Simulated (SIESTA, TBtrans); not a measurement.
# Transport through 21 atomic layers of ZnSe(001), Se-terminated, between Pd(100) leads (relaxed at zero bias, lead layers held), part 2 of 2

Which level of theory is enough for the transmission of 21 atomic layers of ZnSe(001), Se-terminated, between Pd(100) leads (relaxed at zero bias, lead layers held)? The current runs along the third cell vector; the first and last atoms are layers of the leads.

SIESTA 5.4.2 and TBtrans 5.4.2; PBE, numerical atomic orbitals (DZP), PseudoDojo norm-conserving files converted to PSML; other levels are named step by step (the session's first sound run).

So far, conductance (G₀): step 5 (T(E) at 0 V, case PBE, DZP, periodic) 3.6e-4. Also open channels of the lead: step 5 3.51.

In doubt: a PseudoDojo file used here is known to give poor structures and forces (steps 6, 7), which bears on pressures, cells, forces and phonons.

**6. The junction at zero bias, case basis SZP**

This step: PBE, numerical atomic orbitals (SZP), PseudoDojo norm-conserving files converted to PSML; periodic run of the junction (SIESTA 5.4.2).

Changed here: basis SZP. A smaller basis is cheaper as a rule and a larger one more complete; the conductance shows what that is worth. The electrode was run again at this level first.

DEV.fdf reads:

```
SystemLabel DEV
NumberOfAtoms 47
NumberOfSpecies 3
%block ChemicalSpeciesLabel
  1 46 Pd
  2 34 Se
  3 30 Zn
%endblock ChemicalSpeciesLabel
LatticeConstant 1.0 Ang
%block LatticeVectors
  3.940000 0.000000 0.000000
  0.000000 3.940000 0.000000
  0.000000 0.000000 56.700435
%endblock LatticeVectors
AtomicCoordinatesFormat Ang
%block AtomicCoordinatesAndAtomicSpecies
  0.000000 0.000000 0.985000 1
  1.970000 1.970000 0.985000 1
  1.970000 0.000000 2.955000 1
  0.000000 1.970000 2.955000 1
  0.000000 0.000000 4.925000 1
  1.970000 1.970000 4.925000 1
  1.970000 0.000000 6.895000 1
  0.000000 1.970000 6.895000 1
  0.000000 0.000000 8.886070 1
  1.970000 1.970000 8.831846 1
  1.970000 -0.000000 10.752105 1
  0.000000 1.970000 10.915455 1
  0.000000 -0.000000 12.601024 2
  1.970000 -0.000000 14.126539 3
  1.970000 1.970000 15.594046 2
  0.000000 1.970000 17.067054 3
  0.000000 0.000000 18.528469 2
  1.970000 -0.000000 20.003340 3
  1.970000 1.970000 21.473559 2
  -0.000000 1.970000 22.946924 3
  0.000000 -0.000000 24.419809 2
  1.970000 -0.000000 25.892446 3
  1.970000 1.970000 27.365234 2
  0.000000 1.970000 28.838631 3
  -0.000000 -0.000000 30.310427 2
  1.970000 0.000000 31.782955 3
  1.970000 1.970000 33.257537 2
  0.000000 1.970000 34.726512 3
  0.000000 -0.000000 36.202063 2
  1.970000 -0.000000 37.664341 3
  1.970000 1.970000 39.136685 2
  0.000000 1.970000 40.603213 3
  -0.000000 -0.000000 42.130807 2
  1.970000 0.000000 43.814956 1
  0.000000 1.970000 43.977902 1
  0.000000 -0.000000 45.844817 1
  1.970000 1.970000 45.899849 1
  1.970000 -0.000000 47.841591 1
  0.000000 1.970000 47.835649 1
  0.000000 0.000000 49.805435 1
  1.970000 1.970000 49.805435 1
  1.970000 0.000000 51.775435 1
  0.000000 1.970000 51.775435 1
  0.000000 0.000000 53.745435 1
  1.970000 1.970000 53.745435 1
  1.970000 0.000000 55.715435 1
  0.000000 1.970000 55.715435 1
%endblock AtomicCoordinatesAndAtomicSpecies
XC.Functional GGA
XC.Authors PBE
PAO.BasisSize SZP
PAO.EnergyShift 0.01 Ry
PAO.SplitNorm 0.15
Mesh.Cutoff 300 Ry
ElectronicTemperature 300 K
Spin non-polarized
MaxSCFIterations 200
SCF.MustConverge true
SCF.DM.Tolerance 0.0001
SCF.H.Tolerance 0.001 eV
SCF.Mixer.Method Pulay
SCF.Mixer.Weight 0.05
SCF.Mixer.History 10
WriteMullikenPop 1
%block kgrid.MonkhorstPack
  6 0 0 0.0
  0 6 0 0.0
  0 0 2 0.0
%endblock kgrid.MonkhorstPack
%block TS.Elecs
  Left
  Right
%endblock TS.Elecs
%block TS.Elec.Left
  HS ELEC.TSHS
  DM-init bulk
  chemical-potential Left
  semi-inf-direction -A3
  electrode-position 1
  bulk true
  Eta 0.0001 eV
  Out-of-core true
  tbt.Out-of-core false
%endblock TS.Elec.Left
%block TS.Elec.Right
  HS ELEC.TSHS
  DM-init bulk
  chemical-potential Right
  semi-inf-direction +A3
  electrode-position end -1
  bulk true
  Eta 0.0001 eV
  Out-of-core true
  tbt.Out-of-core false
%endblock TS.Elec.Right
%block TS.ChemPots
  Left
  Right
%endblock TS.ChemPots
%block TS.ChemPot.Left
  mu V/2
  contour.eq
    begin
      C-Left
      T-Left
    end
%endblock TS.ChemPot.Left
%block TS.Contour.C-Left
  part circle
  from -150.0 eV + V/2 to -10 kT + V/2
  points 40
  method g-legendre
%endblock TS.Contour.C-Left
%block TS.Contour.T-Left
  part tail
  from prev to inf
  points 10
  method g-fermi
%endblock TS.Contour.T-Left
%block TS.ChemPot.Right
  mu -V/2
  contour.eq
    begin
      C-Right
      T-Right
    end
%endblock TS.ChemPot.Right
%block TS.Contour.C-Right
  part circle
  from -150.0 eV - V/2 to -10 kT - V/2
  points 40
  method g-legendre
%endblock TS.Contour.C-Right
%block TS.Contour.T-Right
  part tail
  from prev to inf
  points 10
  method g-fermi
%endblock TS.Contour.T-Right
TS.Elecs.Neglect.Principal true
TS.Contours.Eq.Pole 2.5 eV
%block TS.Contours.nEq
  neq
%endblock TS.Contours.nEq
%block TS.Contour.nEq.neq
  part line
  from -|V|/2 - 5 kT to |V|/2 + 5 kT
  delta 0.02 eV
  method mid-rule
%endblock TS.Contour.nEq.neq
Diag.ParallelOverK true
SaveElectrostaticPotential true
DM.UseSaveDM true
SolutionMethod diagon
TS.HS.Save true
```

Launch:

```
$ OMP_NUM_THREADS=1 mpirun -n 4 siesta DEV.fdf > szp.scf0.out
```

Run time: 16 min. Hardware: 4 MPI ranks of Arm Neoverse V1, shared host; peak memory 1.5 GiB.

Numbers from this step:

```
free energy  : -188962.0035 eV
Fermi energy : -3.638 eV
orbitals     : 622
lead step    : -0.002011 eV
```

Counted from each run's Fermi level, the end layer's on-site energies lie 0.0020 eV from those of the bulk electrode, a small step on average.

**7. T(E) at 0 V, case basis SZP**

This step: PBE, numerical atomic orbitals (SZP), PseudoDojo norm-conserving files converted to PSML; Hamiltonian of the periodic cell between leads' self-energies (TBtrans 5.4.2).

TBT.fdf reads:

```
TS.Voltage 0 eV
TBT.HS DEV.TSHS
%block TBT.k
  8 0 0 0.0
  0 8 0 0.0
  0 0 1 0.0
%endblock TBT.k
%block TBT.Contour.line
  from -1.02 eV to 1.02 eV
  delta 0.04 eV
  method mid-rule
%endblock TBT.Contour.line
TBT.T.Bulk true
TBT.DOS.Gf true
TBT.T.Eig 3
TBT.Elecs.Eta 0.0001 eV
%include DEV.fdf
```

Launch:

```
$ OMP_NUM_THREADS=1 mpirun -n 4 tbtrans TBT.fdf > szp.tbt0.out
```

The job ended after 65 s (4 MPI ranks; peak memory 0.21 GiB).

This step gave:

```yaml
transmission_at_the_fermi_level: 1.34e-7
conductance: 1.32e-7 G₀
conductance_per_area: 65959774 S/m²
```

One spin. The transmission by energy, zero at the Fermi level:

energy (eV), transmission and a bar:
```
   -1.000    0.00000 #########################
   -0.920    0.00000 ################
   -0.880    0.00000 ############
   -0.800    0.00000 #######
   -0.720    0.00000 #####
   -0.640    0.00000 ###
   -0.600    0.00000 ##
   -0.520    0.00000 ##
   -0.440    0.00000 #
   -0.360    0.00000 #
   -0.320    0.00000 #
   -0.240    0.00000 #
   -0.160    0.00000 #
   -0.120    0.00000 #
   -0.040    0.00000 
    0.000    0.00000 
    0.040    0.00000 
    0.120    0.00000 
    0.160    0.00000 ##
    0.240    0.00000 #
    0.320    0.00000 #
    0.360    0.00000 #
    0.440    0.00000 ##
    0.520    0.00000 ###
    0.600    0.00000 ####
    0.640    0.00000 #####
    0.720    0.00000 ########
    0.800    0.00000 ###########
    0.880    0.00000 ################
    0.920    0.00000 ####################
    1.000    0.00000 ##############################
```

The conductance is 1.3e-7 G0, 3.7e-4 times that of the case PBE, DZP, periodic. The largest eigenchannels at the Fermi level pass 1.1e-7 and 2.8e-8 (means over the transverse mesh). Per area that is a resistance of 15161 Ω µm².

**8. Levels compared**

This step: transmission of one junction over levels of basis, functional and code, with cost (SIESTA post-processed).

The levels are set side by side. They share one geometry, unless a row names other leads, so they differ by the settings that each row names.

Times from shared hosts. Ladder, by row:

| level | program | T at E_F, sum over listed spins | conductance (G0) | r.m.s. of T(E) from the first row | core-minutes, all zero-bias steps |
| --- | --- | --- | --- | --- | --- |
| PBE, DZP, periodic | TBtrans | 3.21e-4 | 3.59e-4 | 0 | 163.4 |
| basis SZP | TBtrans | 1.34e-7 | 1.32e-7 | 0.006913 | 69.98 |

1e-10 stands for smaller values and for energies where a level's lead has no channel. Transmission against energy, zero at the Fermi level:

| energy (eV) | PBE, DZP, periodic | basis SZP |
| --- | --- | --- |
| -1.000 | 5.5e-5 | 1.6e-6 |
| -0.920 | 5.2e-5 | 1.1e-6 |
| -0.800 | 5.0e-5 | 5.5e-7 |
| -0.720 | 5.0e-5 | 4.0e-7 |
| -0.600 | 5.5e-5 | 2.5e-7 |
| -0.520 | 6.0e-5 | 2.2e-7 |
| -0.440 | 6.9e-5 | 1.9e-7 |
| -0.320 | 9.4e-5 | 1.6e-7 |
| -0.240 | 1.2e-4 | 1.7e-7 |
| -0.160 | 1.7e-4 | 1.6e-7 |
| -0.040 | 3.0e-4 | 1.3e-7 |
| 0.000 | 3.2e-4 | 1.3e-7 |
| 0.040 | 4.2e-4 | 1.3e-7 |
| 0.160 | 0.00122 | 2.3e-7 |
| 0.240 | 0.00334 | 2.0e-7 |
| 0.320 | 0.0108 | 1.8e-7 |
| 0.360 | 0.0152 | 2.0e-7 |
| 0.440 | 0.0115 | 2.4e-7 |
| 0.520 | 0.00748 | 3.0e-7 |
| 0.600 | 0.00644 | 3.9e-7 |
| 0.720 | 0.00789 | 5.8e-7 |
| 0.800 | 0.0109 | 7.9e-7 |
| 0.920 | 0.0157 | 1.3e-6 |
| 1.000 | 0.0154 | 1.9e-6 |

**9. Results**

| Item | Value |
| --- | --- |
| conductance, PBE, DZP, periodic | 3.6e-4 G₀ |
| conductance, basis SZP | 1.3e-7 G₀ |
| largest force component left on a free atom in the relaxation shown, at its settings | 0.0652 eV/Å |

What this shows: The conductance is 3.6e-4 G0 by PBE, DZP, periodic and spans 1.3e-7 (basis SZP) to 3.6e-4 G0 (PBE, DZP, periodic) over the 2 levels of the ladder counted here; side tests aren't counted. So the choice decides the result. In the case PBE, DZP, periodic the junction passes 0.010 % of what the lead's channels allow, which is tunnelling. Among rungs that give a conductance the cost spans 70 to 163 core-minutes on shared hosts, where costs within about 30 % count as alike and the number of cycles enters too; no other level comes within 10 % of the conductance by PBE, DZP, periodic. The transverse mesh and the energy step were not refined, so the conductance is not shown to be converged. The barrier is strained to the lead's lattice, with one termination and registry; semilocal functionals give it too small a gap. Of the session's 8 records, 1 is not shown: repeated electrode runs and relaxations, cycles of the same form as earlier ones, some side tests of settings, or summaries that rest on unsound runs.

[Logs are printed without paths, hosts, clocks, repeated set-up lines and the standing remarks that a program may print on its own settings, such as how far it seeks lower states.]

[Hosts, paths, dates, database ids (printed as entryN), source tags and the programs' standing remarks are cut or masked in the printed files.]
